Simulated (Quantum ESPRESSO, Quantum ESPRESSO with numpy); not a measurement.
Entries from a set of simulations; values are calculated unless marked as measured.

## Band extrema and thermoelectric coefficients of CeO2 (invented, started as CdI2)

The structure is trigonal, space group P-3m1 (No. 164). Conventional cell: a = 3.621 Å, b = 3.621 Å, c = 5.416 Å, α = 90.00°, β = 90.00°, γ = 120.00°. Nearest to Ce lie 6 O at 2.28 Å. Nearest to O lie 3 Ce at 2.28 Å. Farther neighbours and most contacts between anions are not listed.

```yaml
method: DFT PBE, scalar-relativistic, plane waves, SSSP efficiency pseudopotentials
program: Quantum ESPRESSO 7.5 and Quantum ESPRESSO with numpy post-processing
settings_of_one_run: cutoff 60 Ry, 9×9×4 k-mesh, fixed occupations, SCF threshold 1.00e-11 Ry
cost: 8 runs, 17 min in all on 4 MPI ranks of Arm Neoverse V2, shared host (the runs of this entry)
notes: The structure was built from a prototype and need not be the compound’s stable phase. Semilocal functionals usually give gaps that are too small, and light masses that are too light along with them. Spin–orbit coupling is left out, which can shift and split bands of the heavier elements. The run has no spin, although the cell holds d or f elements that can carry moments. The structure was built on a prototype and is not known to exist; its stability against other structures was not tested.
gap: 2.297 eV, indirect
valence_band_maximum: k = (0.22, 0.22, -0.5)
conduction_band_minimum: A
electron_masses_m: 9.48, 9.51, 18.1
hole_masses_m: 1.33, 9.74, 22.5
hole_valleys: 6
seebeck_coefficient_at_300_k_n_type_1e19_cm_minus3_x_y_z: -616, -616, -544 µV/K
seebeck_coefficient_at_300_k_p_type_1e19_cm_minus3_x_y_z: 662, 662, 625 µV/K
```

CeO2 (invented, started as CdI2) has an indirect gap of 2.30 eV at this level, from k = (0.22, 0.22, -0.5) to A, with conductivity masses of 11 mₑ (from the curvature) for electrons and 3.3 mₑ for holes. The thermal electron mass at 300 K is 17 mₑ, far from the curvature value, so the band is not a simple parabola over kT or further valleys take part. The conduction valley is anisotropic: its heaviest mass is 1.9 times its lightest.

[Launcher and loader lines and one remark on files are left out of these logs.]

[Logs are printed without paths, hosts, clocks, repeated set-up lines and the standing remarks that a program may print on its own settings, such as how far it seeks lower states.]

[Hosts, paths, dates, database ids (printed as entryN), source tags and the programs' standing remarks are cut or masked in the printed files.]
